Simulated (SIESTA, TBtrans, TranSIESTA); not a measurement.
# Transport through 1 layer of KF(001) between Na(100) leads, first of a series

How does the conductance change along a series of junctions, the first being 1 layer of KF(001) between Na(100) leads? The current runs along the third cell vector; the first and last atoms are layers of the leads.

Calculated with SIESTA 5.4.2, TranSIESTA 5.4.2 and TBtrans 5.4.2; PBE, numerical atomic orbitals (DZP), PseudoDojo norm-conserving files converted to PSML; Green functions with half-infinite leads, in the first sound run; inputs show where later runs differ.

This is a report of a sequence of runs, with most program output left out.

## 1. The structure

The cell holds 15 atoms: 13 Na, 1 F and 1 K. Cell: a = 4.200 Å, b = 4.200 Å, c = 30.200 Å, α = 90.0°, β = 90.0°, γ = 90.0°. Regions: left electrode layer, 4 atoms (4 Na); scattering region, 7 atoms (5 Na, 1 F and 1 K); right electrode layer, 4 atoms (4 Na). The structure's axis is c.

As a file:

```xyz
15
Lattice="4.2000 0.0000 0.0000 0.0000 4.2000 0.0000 0.0000 0.0000 30.2000" Properties=species:S:1:pos:R:3 pbc="T T T"
Na    0.0000    0.0000    1.0500
Na    2.1000    2.1000    3.1500
Na    0.0000    0.0000    5.2500
Na    2.1000    2.1000    7.3500
Na    0.0000    0.0000    9.4500
Na    2.1000    2.1000   11.5500
F     2.1000    2.1000   14.0500
K     0.0000    0.0000   14.0500
Na    2.1000    2.1000   16.5500
Na    0.0000    0.0000   18.6500
Na    2.1000    2.1000   20.7500
Na    0.0000    0.0000   22.8500
Na    2.1000    2.1000   24.9500
Na    0.0000    0.0000   27.0500
Na    2.1000    2.1000   29.1500
```

## 2. One principal layer of the lead

First the electrode alone: a periodic run of one principal layer, saved for the self-energies. Its Fermi level is the reference for all that follows.

The input, ELEC.fdf:

```
SystemLabel ELEC
NumberOfAtoms 4
NumberOfSpecies 3
%block ChemicalSpeciesLabel
  1 11 Na
  2 9 F
  3 19 K
%endblock ChemicalSpeciesLabel
LatticeConstant 1.0 Ang
%block LatticeVectors
  4.200000 0.000000 0.000000
  0.000000 4.200000 0.000000
  0.000000 0.000000 8.400000
%endblock LatticeVectors
AtomicCoordinatesFormat Ang
%block AtomicCoordinatesAndAtomicSpecies
  0.000000 0.000000 1.050000 1
  2.100000 2.100000 3.150000 1
  0.000000 0.000000 5.250000 1
  2.100000 2.100000 7.350000 1
%endblock AtomicCoordinatesAndAtomicSpecies
XC.Functional GGA
XC.Authors PBE
PAO.BasisSize DZP
PAO.EnergyShift 0.01 Ry
PAO.SplitNorm 0.15
Mesh.Cutoff 300 Ry
ElectronicTemperature 300 K
Spin non-polarized
MaxSCFIterations 200
SCF.MustConverge true
SCF.DM.Tolerance 0.0001
SCF.H.Tolerance 0.001 eV
SCF.Mixer.Method Pulay
SCF.Mixer.Weight 0.05
SCF.Mixer.History 10
WriteMullikenPop 1
%block kgrid.MonkhorstPack
  6 0 0 0.0
  0 6 0 0.0
  0 0 12 0.0
%endblock kgrid.MonkhorstPack
Diag.ParallelOverK true
TS.HS.Save true
TS.DE.Save true
```

Launch:

```sh
$ OMP_NUM_THREADS=1 mpirun -n 4 siesta ELEC.fdf > s0.lead.out
```

Wall time 3.4 s (4 MPI ranks of Arm Neoverse V2, shared host); peak memory 0.75 GiB.

Numbers from this step:

```yaml
free_energy: -4973.0202 eV
fermi_energy: -3.231 eV
orbitals: 36
largest_coupling_past_the_next_principal_layer: 0 eV
```

SIESTA lists orbital radii in bohr. The longest on the lead's atoms, 8.81 bohr, is 4.66 Å, so two such orbitals overlap up to 9.32 Å; the nearest atoms of layers two apart are 10.91 Å apart. The projectors of the pseudopotentials let the Hamiltonian reach a little farther than the overlap.

The open system couples each principal layer to its neighbours alone. The stored Hamiltonian has no element past the next layer.

## 3. Self-consistent junction, 0 V, 15 atoms, case layers 1

This step: PBE, numerical atomic orbitals (DZP), PseudoDojo norm-conserving files converted to PSML; open system by non-equilibrium Green functions (TranSIESTA 5.4.2).

The scattering region is made self-consistent with the leads attached; the density comes from a contour in the complex plane, and the charge is free to flow in or out.

The input, DEV.fdf:

```
SystemLabel DEV
NumberOfAtoms 15
NumberOfSpecies 3
%block ChemicalSpeciesLabel
  1 11 Na
  2 9 F
  3 19 K
%endblock ChemicalSpeciesLabel
LatticeConstant 1.0 Ang
%block LatticeVectors
  4.200000 0.000000 0.000000
  0.000000 4.200000 0.000000
  0.000000 0.000000 30.200000
%endblock LatticeVectors
AtomicCoordinatesFormat Ang
%block AtomicCoordinatesAndAtomicSpecies
  0.000000 0.000000 1.050000 1
  2.100000 2.100000 3.150000 1
  0.000000 0.000000 5.250000 1
  2.100000 2.100000 7.350000 1
  0.000000 0.000000 9.450000 1
  2.100000 2.100000 11.550000 1
  2.100000 2.100000 14.050000 2
  0.000000 0.000000 14.050000 3
  2.100000 2.100000 16.550000 1
  0.000000 0.000000 18.650000 1
  2.100000 2.100000 20.750000 1
  0.000000 0.000000 22.850000 1
  2.100000 2.100000 24.950000 1
  0.000000 0.000000 27.050000 1
  2.100000 2.100000 29.150000 1
%endblock AtomicCoordinatesAndAtomicSpecies
XC.Functional GGA
XC.Authors PBE
PAO.BasisSize DZP
PAO.EnergyShift 0.01 Ry
PAO.SplitNorm 0.15
Mesh.Cutoff 300 Ry
ElectronicTemperature 300 K
Spin non-polarized
MaxSCFIterations 200
SCF.MustConverge true
SCF.DM.Tolerance 0.002
SCF.H.Tolerance 0.03 eV
TS.SCF.DM.Tolerance 0.0001
TS.SCF.H.Tolerance 2.205e-04 Ry
SCF.Mixer.Method Pulay
SCF.Mixer.Weight 0.05
SCF.Mixer.History 10
WriteMullikenPop 1
%block kgrid.MonkhorstPack
  6 0 0 0.0
  0 6 0 0.0
  0 0 2 0.0
%endblock kgrid.MonkhorstPack
%block TS.Elecs
  Left
  Right
%endblock TS.Elecs
%block TS.Elec.Left
  HS ELEC.TSHS
  DM-init bulk
  chemical-potential Left
  semi-inf-direction -A3
  electrode-position 1
  bulk true
  Eta 0.0001 eV
  Out-of-core true
  tbt.Out-of-core false
%endblock TS.Elec.Left
%block TS.Elec.Right
  HS ELEC.TSHS
  DM-init bulk
  chemical-potential Right
  semi-inf-direction +A3
  electrode-position end -1
  bulk true
  Eta 0.0001 eV
  Out-of-core true
  tbt.Out-of-core false
%endblock TS.Elec.Right
%block TS.ChemPots
  Left
  Right
%endblock TS.ChemPots
%block TS.ChemPot.Left
  mu V/2
  contour.eq
    begin
      C-Left
      T-Left
    end
%endblock TS.ChemPot.Left
%block TS.Contour.C-Left
  part circle
  from -80.0 eV + V/2 to -10 kT + V/2
  points 40
  method g-legendre
%endblock TS.Contour.C-Left
%block TS.Contour.T-Left
  part tail
  from prev to inf
  points 10
  method g-fermi
%endblock TS.Contour.T-Left
%block TS.ChemPot.Right
  mu -V/2
  contour.eq
    begin
      C-Right
      T-Right
    end
%endblock TS.ChemPot.Right
%block TS.Contour.C-Right
  part circle
  from -80.0 eV - V/2 to -10 kT - V/2
  points 40
  method g-legendre
%endblock TS.Contour.C-Right
%block TS.Contour.T-Right
  part tail
  from prev to inf
  points 10
  method g-fermi
%endblock TS.Contour.T-Right
TS.Elecs.Neglect.Principal true
TS.Contours.Eq.Pole 2.5 eV
%block TS.Contours.nEq
  neq
%endblock TS.Contours.nEq
%block TS.Contour.nEq.neq
  part line
  from -|V|/2 - 5 kT to |V|/2 + 5 kT
  delta 0.02 eV
  method mid-rule
%endblock TS.Contour.nEq.neq
Diag.ParallelOverK true
SaveElectrostaticPotential true
DM.UseSaveDM true
SolutionMethod transiesta
TS.Voltage 0 eV
TS.SCF.dQ.Converge false
TS.Contours.nEq.Eta 0.005 eV
```

Launch:

```sh
$ OMP_NUM_THREADS=1 mpirun -n 4 siesta DEV.fdf > s0.scf0.out
```

It took 41 s on 4 MPI ranks; peak memory 1 GiB.

This step gave:

| Item | Value |
| --- | --- |
| orbitals | 139 |
| excess charge of the open region | -0.00131 e |

The open region is not held to a fixed charge; it ends 0.0013 electron under neutrality, which is small.

## 4. T(E) at 0 V, 15 atoms, case layers 1

This step: PBE, numerical atomic orbitals (DZP), PseudoDojo norm-conserving files converted to PSML; open system by non-equilibrium Green functions (TBtrans 5.4.2).

T(E) comes from the Green function of the saved Hamiltonian with both leads attached, energy by energy.

The input, TBT.fdf:

```
TS.Voltage 0 eV
%block TBT.k
  12 0 0 0.0
  0 12 0 0.0
  0 0 1 0.0
%endblock TBT.k
%block TBT.Contour.line
  from -1.02 eV to 1.02 eV
  delta 0.04 eV
  method mid-rule
%endblock TBT.Contour.line
TBT.T.Bulk true
TBT.DOS.Gf true
TBT.T.Eig 0
TBT.Elecs.Eta 0.0001 eV
%include DEV.fdf
```

Launch:

```sh
$ OMP_NUM_THREADS=1 mpirun -n 4 tbtrans TBT.fdf > s0.tbt0.out
```

Elapsed: 6.6 s, on 4 MPI ranks; peak memory 0.17 GiB.

This step gave:

```
transmission at the Fermi level : 0.1402
open channels of the lead       : 1.229
conductance                     : 0.1402 G₀
conductance per area            : 6.16e13 S/m²
thermopower                     : -3.104 μV/K
```

One spin. Table of transmission by energy, zero at the Fermi level:

| energy (eV) | transmission |
| --- | --- |
| -1.000 | 0.0914 |
| -0.920 | 0.0948 |
| -0.880 | 0.0966 |
| -0.800 | 0.100 |
| -0.720 | 0.104 |
| -0.640 | 0.108 |
| -0.600 | 0.109 |
| -0.520 | 0.113 |
| -0.440 | 0.117 |
| -0.360 | 0.121 |
| -0.320 | 0.123 |
| -0.240 | 0.127 |
| -0.160 | 0.131 |
| -0.120 | 0.133 |
| -0.040 | 0.138 |
| 0.000 | 0.140 |
| 0.040 | 0.143 |
| 0.120 | 0.148 |
| 0.160 | 0.150 |
| 0.240 | 0.156 |
| 0.320 | 0.161 |
| 0.360 | 0.165 |
| 0.440 | 0.171 |
| 0.520 | 0.179 |
| 0.600 | 0.189 |
| 0.640 | 0.194 |
| 0.720 | 0.210 |
| 0.800 | 0.212 |
| 0.840 | 0.224 |
| 0.880 | 0.222 |
| 0.920 | 0.206 |
| 1.000 | 0.212 |

At the mean Fermi level; k in fractions of b1, b2. Transmission by k, the first 40 of 74 rows:

| k1 | k2 | weight | t |
| --- | --- | --- | --- |
| -0.4167 | 0 | 0.01389 | 0.09591 |
| -0.3333 | 0 | 0.01389 | 0.143 |
| -0.25 | 0 | 0.01389 | 0.2239 |
| -0.1667 | 0 | 0.01389 | 0.3141 |
| -0.08333 | 0 | 0.01389 | 0.382 |
| 0 | 0 | 0.006944 | 0.4025 |
| 0.5 | 0 | 0.006944 | 0.08702 |
| -0.4167 | 0.08333 | 0.01389 | 0.09562 |
| -0.3333 | 0.08333 | 0.01389 | 0.1422 |
| -0.25 | 0.08333 | 0.01389 | 0.2199 |
| -0.1667 | 0.08333 | 0.01389 | 0.3054 |
| -0.08333 | 0.08333 | 0.01389 | 0.3666 |
| 0 | 0.08333 | 0.01389 | 0.382 |
| 0.08333 | 0.08333 | 0.01389 | 0.3666 |
| 0.1667 | 0.08333 | 0.01389 | 0.3054 |
| 0.25 | 0.08333 | 0.01389 | 0.2199 |
| 0.3333 | 0.08333 | 0.01389 | 0.1422 |
| 0.4167 | 0.08333 | 0.01389 | 0.09562 |
| 0.5 | 0.08333 | 0.01389 | 0.08745 |
| -0.4167 | 0.1667 | 0.01389 | 0.08156 |
| -0.3333 | 0.1667 | 0.01389 | 0.1283 |
| -0.25 | 0.1667 | 0.01389 | 0.1928 |
| -0.1667 | 0.1667 | 0.01389 | 0.2605 |
| -0.08333 | 0.1667 | 0.01389 | 0.3054 |
| 0 | 0.1667 | 0.01389 | 0.3141 |
| 0.08333 | 0.1667 | 0.01389 | 0.3054 |
| 0.1667 | 0.1667 | 0.01389 | 0.2605 |
| 0.25 | 0.1667 | 0.01389 | 0.1928 |
| 0.3333 | 0.1667 | 0.01389 | 0.1283 |
| 0.4167 | 0.1667 | 0.01389 | 0.08156 |
| 0.5 | 0.1667 | 0.01389 | 0.07252 |
| -0.4167 | 0.25 | 0.01389 | 0.05486 |
| -0.3333 | 0.25 | 0.01389 | 0.09886 |
| -0.25 | 0.25 | 0.01389 | 0.1478 |
| -0.1667 | 0.25 | 0.01389 | 0.1928 |
| -0.08333 | 0.25 | 0.01389 | 0.2199 |
| 0 | 0.25 | 0.01389 | 0.2239 |
| 0.08333 | 0.25 | 0.01389 | 0.2199 |
| 0.1667 | 0.25 | 0.01389 | 0.1928 |
| 0.25 | 0.25 | 0.01389 | 0.1478 |

Mulliken DOS an atom, one spin over height of the atomic layer and energy from the Fermi level.

Ten even steps from '0' (0.021 states/eV) to '9' (0.312 states/eV), each cell a mean:
```
681886
691997
691998
691997
691987
590876
590876
580875
580876
580875
580876
580876
570776
570765
470754
470654
560664
560664
560664
560664
450553
450553
```
Columns: height of the atomic layer (Å) from 9.45 to 20.8 (not evenly spaced); rows upwards: energy from the Fermi level (eV) from -1 to 1.

One spin. Table of open channels of the lead by energy, zero at the Fermi level:

| energy (eV) | open channels of the lead |
| --- | --- |
| -1.000 | 0.840 |
| -0.920 | 0.840 |
| -0.800 | 0.951 |
| -0.720 | 0.951 |
| -0.600 | 1.01 |
| -0.520 | 1.01 |
| -0.440 | 1.01 |
| -0.320 | 1.03 |
| -0.240 | 1.12 |
| -0.160 | 1.17 |
| -0.040 | 1.23 |
| 0.000 | 1.23 |
| 0.040 | 1.23 |
| 0.160 | 1.28 |
| 0.240 | 1.28 |
| 0.320 | 1.28 |
| 0.440 | 1.34 |
| 0.520 | 1.37 |
| 0.600 | 1.48 |
| 0.720 | 1.48 |
| 0.800 | 1.46 |
| 0.920 | 1.33 |
| 1.000 | 1.27 |

One spin; device region. Table of density of states, device by energy, zero at the Fermi level; read off at these points:

energy (eV), density of states, device (states/eV) and a bar from the least value:
```
   -1.000       0.91 
   -0.920       0.90 
   -0.880       0.93 #
   -0.800       1.00 #####
   -0.720       1.02 ######
   -0.640       1.00 #####
   -0.600       1.00 #####
   -0.520       1.03 ######
   -0.440       1.02 ######
   -0.360       1.00 #####
   -0.320       1.00 #####
   -0.240       1.09 #########
   -0.160       1.15 ############
   -0.120       1.20 ###############
   -0.040       1.24 #################
    0.000       1.24 #################
    0.040       1.24 ################
    0.120       1.21 ###############
    0.160       1.21 ###############
    0.240       1.24 ################
    0.320       1.22 ################
    0.360       1.27 ##################
    0.440       1.28 ##################
    0.520       1.28 ###################
    0.600       1.41 #########################
    0.640       1.45 ##########################
    0.720       1.48 ############################
    0.800       1.49 ############################
    0.840       1.52 ##############################
    0.880       1.49 #############################
    0.920       1.37 #######################
    1.000       1.31 ####################
```

The conductance is 0.140 G0. The thermopower is negative, since T(E) rises through the Fermi level. By hand: With G0 = 2e²/h = 77.48 µS, G = 0.140 × 77.48 µS = 10.9 µS, a resistance of 92.0 kΩ a cell. Mott's formula S = −(π²k²T/3e) d ln T/dE has the factor 7.33 µV/K × eV at 300 K; T(−0.05 eV) = 0.1373 and T(+0.05 eV) = 0.1432 give a slope of 0.423 per eV and S ≈ -3.10 µV/K, against -3.10 from the full integral. Per area that is a resistance of 0.0162 Ω µm², or 14.4 fΩ m² once the contact resistance of the lead's 1.229 channels (thermal mean) is taken off.

## 5. The junction at zero bias, 16 atoms, case layers 2

This step: PBE, numerical atomic orbitals (DZP), PseudoDojo norm-conserving files converted to PSML; open system by non-equilibrium Green functions (TranSIESTA 5.4.2).

System of this step: 2 layers of KF(001) between Na(100) leads. The cell holds 16 atoms: 12 Na, 2 F and 2 K. Its edges and angles: a = 4.200 Å, b = 4.200 Å, c = 30.700 Å, α = 90.0°, β = 90.0°, γ = 90.0°. Regions: left electrode layer, 4 atoms (4 Na); scattering region, 8 atoms (4 Na, 2 F and 2 K); right electrode layer, 4 atoms (4 Na). The structure's axis is c.

Changed here: layers 2.

DEV.fdf: that of step 3 with these lines changed.

```diff
@@ -1,3 +1,3 @@
 SystemLabel DEV
-NumberOfAtoms 15
+NumberOfAtoms 16
 NumberOfSpecies 3
@@ -12,3 +12,3 @@
   0.000000 4.200000 0.000000
-  0.000000 0.000000 30.200000
+  0.000000 0.000000 30.700000
 %endblock LatticeVectors
@@ -24,9 +24,10 @@
   0.000000 0.000000 14.050000 3
-  2.100000 2.100000 16.550000 1
-  0.000000 0.000000 18.650000 1
-  2.100000 2.100000 20.750000 1
-  0.000000 0.000000 22.850000 1
-  2.100000 2.100000 24.950000 1
-  0.000000 0.000000 27.050000 1
-  2.100000 2.100000 29.150000 1
+  0.000000 0.000000 16.650000 2
+  2.100000 2.100000 16.650000 3
+  0.000000 0.000000 19.150000 1
+  2.100000 2.100000 21.250000 1
+  0.000000 0.000000 23.350000 1
+  2.100000 2.100000 25.450000 1
+  0.000000 0.000000 27.550000 1
+  2.100000 2.100000 29.650000 1
 %endblock AtomicCoordinatesAndAtomicSpecies
```

Launch:

```sh
$ OMP_NUM_THREADS=1 mpirun -n 4 siesta DEV.fdf > s1.scf0.out
```

Run time: 55 s. Hardware: 4 MPI ranks; peak memory 1 GiB.

The open region is not held to a fixed charge; it ends 0.0089 electron over neutrality, which is small.

## 6. T(E) at 0 V, 16 atoms, case layers 2

This step: PBE, numerical atomic orbitals (DZP), PseudoDojo norm-conserving files converted to PSML; open system by non-equilibrium Green functions (TBtrans 5.4.2).

TBT.fdf is that of step 4.

Launch:

```sh
$ OMP_NUM_THREADS=1 mpirun -n 4 tbtrans TBT.fdf > s1.tbt0.out
```

It took 6.8 s on 4 MPI ranks; peak memory 0.18 GiB.

One spin. The transmission by energy, zero at the Fermi level:

| energy (eV) | transmission |
| --- | --- |
| -1.000 | 0.00918 |
| -0.960 | 0.00949 |
| -0.880 | 0.0102 |
| -0.840 | 0.0104 |
| -0.800 | 0.0109 |
| -0.720 | 0.0117 |
| -0.680 | 0.0121 |
| -0.640 | 0.0125 |
| -0.560 | 0.0134 |
| -0.520 | 0.0139 |
| -0.440 | 0.015 |
| -0.400 | 0.0156 |
| -0.360 | 0.0162 |
| -0.280 | 0.0175 |
| -0.240 | 0.0182 |
| -0.200 | 0.0189 |
| -0.120 | 0.0205 |
| -0.080 | 0.0214 |
| -0.040 | 0.0223 |
| 0.000 | 0.0232 |
| 0.040 | 0.0243 |
| 0.080 | 0.0253 |
| 0.120 | 0.0265 |
| 0.200 | 0.0290 |
| 0.240 | 0.0304 |
| 0.280 | 0.0318 |
| 0.360 | 0.0351 |
| 0.400 | 0.0368 |
| 0.440 | 0.0387 |
| 0.520 | 0.0428 |
| 0.560 | 0.0451 |
| 0.640 | 0.0501 |
| 0.680 | 0.0528 |
| 0.720 | 0.0557 |
| 0.800 | 0.0619 |
| 0.840 | 0.0654 |
| 0.880 | 0.0686 |
| 0.960 | 0.0757 |
| 1.000 | 0.0801 |

The conductance is 0.0233 G0, 0.17 times that of the case layers 1. The thermopower is negative, since T(E) rises through the Fermi level. Per area that is a resistance of 0.0978 Ω µm².

## 7. Self-consistent junction, 0 V, 19 atoms, case layers 3

This step: PBE, numerical atomic orbitals (DZP), PseudoDojo norm-conserving files converted to PSML; open system by non-equilibrium Green functions (TranSIESTA 5.4.2).

System of this step: 3 layers of KF(001) between Na(100) leads. The cell holds 19 atoms: 13 Na, 3 F and 3 K. Its edges and angles: a = 4.200 Å, b = 4.200 Å, c = 35.400 Å, α = 90.0°, β = 90.0°, γ = 90.0°. Regions: left electrode layer, 4 atoms (4 Na); scattering region, 11 atoms (5 Na, 3 F and 3 K); right electrode layer, 4 atoms (4 Na). The structure's axis is c.

Changed here: layers 3.

DEV.fdf: that of step 5 with these lines changed.

```diff
@@ -1,3 +1,3 @@
 SystemLabel DEV
-NumberOfAtoms 16
+NumberOfAtoms 19
 NumberOfSpecies 3
@@ -12,3 +12,3 @@
   0.000000 4.200000 0.000000
-  0.000000 0.000000 30.700000
+  0.000000 0.000000 35.400000
 %endblock LatticeVectors
@@ -26,8 +26,11 @@
   2.100000 2.100000 16.650000 3
-  0.000000 0.000000 19.150000 1
-  2.100000 2.100000 21.250000 1
-  0.000000 0.000000 23.350000 1
-  2.100000 2.100000 25.450000 1
-  0.000000 0.000000 27.550000 1
-  2.100000 2.100000 29.650000 1
+  2.100000 2.100000 19.250000 2
+  0.000000 0.000000 19.250000 3
+  2.100000 2.100000 21.750000 1
+  0.000000 0.000000 23.850000 1
+  2.100000 2.100000 25.950000 1
+  0.000000 0.000000 28.050000 1
+  2.100000 2.100000 30.150000 1
+  0.000000 0.000000 32.250000 1
+  2.100000 2.100000 34.350000 1
 %endblock AtomicCoordinatesAndAtomicSpecies
```

Launch:

```sh
$ OMP_NUM_THREADS=1 mpirun -n 4 siesta DEV.fdf > s2.scf0.out
```

The job ended after 55 s (4 MPI ranks; peak memory 1.1 GiB).

The open region is not held to a fixed charge; it ends 0.0022 electron under neutrality, which is small.

## 8. T(E) at 0 V, 19 atoms, case layers 3

This step: PBE, numerical atomic orbitals (DZP), PseudoDojo norm-conserving files converted to PSML; open system by non-equilibrium Green functions (TBtrans 5.4.2).

TBT.fdf is that of step 6.

Launch:

```sh
$ OMP_NUM_THREADS=1 mpirun -n 4 tbtrans TBT.fdf > s2.tbt0.out
```

The job ended after 7.4 s (4 MPI ranks; peak memory 0.18 GiB).

One spin. The transmission by energy, zero at the Fermi level:

| energy (eV) | transmission |
| --- | --- |
| -1.000 | 7.4e-4 |
| -0.960 | 7.7e-4 |
| -0.880 | 8.4e-4 |
| -0.840 | 8.7e-4 |
| -0.800 | 9.2e-4 |
| -0.720 | 0.00101 |
| -0.680 | 0.00107 |
| -0.640 | 0.00112 |
| -0.560 | 0.00125 |
| -0.520 | 0.00132 |
| -0.440 | 0.00149 |
| -0.400 | 0.00158 |
| -0.360 | 0.00168 |
| -0.280 | 0.00192 |
| -0.240 | 0.00206 |
| -0.200 | 0.00221 |
| -0.120 | 0.00257 |
| -0.080 | 0.00278 |
| -0.040 | 0.00302 |
| 0.000 | 0.00328 |
| 0.040 | 0.00358 |
| 0.080 | 0.00391 |
| 0.120 | 0.00428 |
| 0.200 | 0.00518 |
| 0.240 | 0.00572 |
| 0.280 | 0.00635 |
| 0.360 | 0.00787 |
| 0.400 | 0.00881 |
| 0.440 | 0.00989 |
| 0.520 | 0.0126 |
| 0.560 | 0.0143 |
| 0.640 | 0.0185 |
| 0.680 | 0.0211 |
| 0.720 | 0.0241 |
| 0.800 | 0.0317 |
| 0.840 | 0.0362 |
| 0.880 | 0.0414 |
| 0.960 | 0.0535 |
| 1.000 | 0.0605 |

The conductance is 0.00330 G0, 0.024 times that of the case layers 1. The thermopower is negative, since T(E) rises through the Fermi level. Per area that is a resistance of 0.689 Ω µm².

## 9. Self-consistent junction, 0 V, 20 atoms, case layers 4

This step: PBE, numerical atomic orbitals (DZP), PseudoDojo norm-conserving files converted to PSML; open system by non-equilibrium Green functions (TranSIESTA 5.4.2).

System of this step: 4 layers of KF(001) between Na(100) leads. The cell holds 20 atoms: 12 Na, 4 F and 4 K. Its edges and angles: a = 4.200 Å, b = 4.200 Å, c = 35.900 Å, α = 90.0°, β = 90.0°, γ = 90.0°. Regions: left electrode layer, 4 atoms (4 Na); scattering region, 12 atoms (4 Na, 4 F and 4 K); right electrode layer, 4 atoms (4 Na). The structure's axis is c.

Changed here: layers 4.

DEV.fdf: that of step 7 with these lines changed.

```diff
@@ -1,3 +1,3 @@
 SystemLabel DEV
-NumberOfAtoms 19
+NumberOfAtoms 20
 NumberOfSpecies 3
@@ -12,3 +12,3 @@
   0.000000 4.200000 0.000000
-  0.000000 0.000000 35.400000
+  0.000000 0.000000 35.900000
 %endblock LatticeVectors
@@ -28,9 +28,10 @@
   0.000000 0.000000 19.250000 3
-  2.100000 2.100000 21.750000 1
-  0.000000 0.000000 23.850000 1
-  2.100000 2.100000 25.950000 1
-  0.000000 0.000000 28.050000 1
-  2.100000 2.100000 30.150000 1
-  0.000000 0.000000 32.250000 1
-  2.100000 2.100000 34.350000 1
+  0.000000 0.000000 21.850000 2
+  2.100000 2.100000 21.850000 3
+  0.000000 0.000000 24.350000 1
+  2.100000 2.100000 26.450000 1
+  0.000000 0.000000 28.550000 1
+  2.100000 2.100000 30.650000 1
+  0.000000 0.000000 32.750000 1
+  2.100000 2.100000 34.850000 1
 %endblock AtomicCoordinatesAndAtomicSpecies
```

Launch:

```sh
$ OMP_NUM_THREADS=1 mpirun -n 4 siesta DEV.fdf > s3.scf0.out
```

Elapsed: 54 s, on 4 MPI ranks; peak memory 1.1 GiB.

The open region is not held to a fixed charge; it ends 0.012 electron over neutrality, which is small.

(Part 1 of 2 ends here.)

[Logs are printed without paths, hosts, clocks, repeated set-up lines and the standing remarks that a program may print on its own settings, such as how far it seeks lower states.]

[Hosts, paths, dates, database ids (printed as entryN), source tags and the programs' standing remarks are cut or masked in the printed files.]
